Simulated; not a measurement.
# Calculated records

```
! title: λ, α²F and ρ(T) of ScAlB in the AlB2 type
! method: DFT PBEsol, scalar-relativistic, plane waves, PAW; PAW set soft_1
! program: unnamed code
! settings of one run: cutoff 420 eV, 9×9×9 k-mesh, Methfessel-Paxton occupations, smearing width 0.2 eV, 12×12×12 scattering mesh, 3×3×3 q-mesh, PAW set soft 1
! cost: 9 runs, 9.4 min in all on 4 threads of AMD EPYC 7B13 (Zen 3), shared host (the runs of this entry)
! notes: The structure was built from a prototype and need not be the compound’s stable phase. The resistivity is not converged: the component that moves most changes by 72 % between the two finest meshes at 300 K. The structure is a hand-built model. The imaginary mode of the coarsest meshes is gone at the same wavevector on the finer ones. In the run quoted no mode is imaginary at the wavevectors of the 3×3×3 mesh; another run of the session found or stopped at an imaginary mode. Only scattering by harmonic phonons counts; impurities, grain boundaries and thermal expansion are left out. The structure was built by hand as an ordered model, and its stability against other phases was not tested.
! run: PBEsol, q 3×3×3, k 9×9×9, scattering 12×12×12
! coupling constant λ: 0.461
! log mean phonon energy ħω_log: 22.2 meV
! states at the Fermi level: 0.541 states/eV/spin/cell
! resistivity at 300 K: 21.6, 21.6, 38.0 μΩ cm (xx, yy, zz)
! Drude plasma energy: 4.77, 4.77, 4.04 eV (xx, yy, zz)
! resistivity times mean free path: 12.4, 12.4, 16.6 × 10⁻¹⁶ Ω m² (xx, yy, zz)
! change between its two finest scattering meshes: λ 2 %, resistivity at 300 K 72 %
! time of that run: 4.3 min
CELL_PARAMETERS angstrom
3.64714 0.00000 0.00000
-1.82357 3.15851 0.00000
0.00000 0.00000 3.68361
ATOMIC_POSITIONS crystal
Sc 0.00000 0.00000 0.00000
B 0.33333 0.66667 0.50000
Al 0.66667 0.33333 0.50000
```

[Logs are printed without paths, hosts, clocks, repeated set-up lines and the standing remarks that a program may print on its own settings, such as how far it seeks lower states.]

[Hosts, paths, dates, database ids (printed as entryN), source tags and the programs' standing remarks are cut or masked in the printed files.]
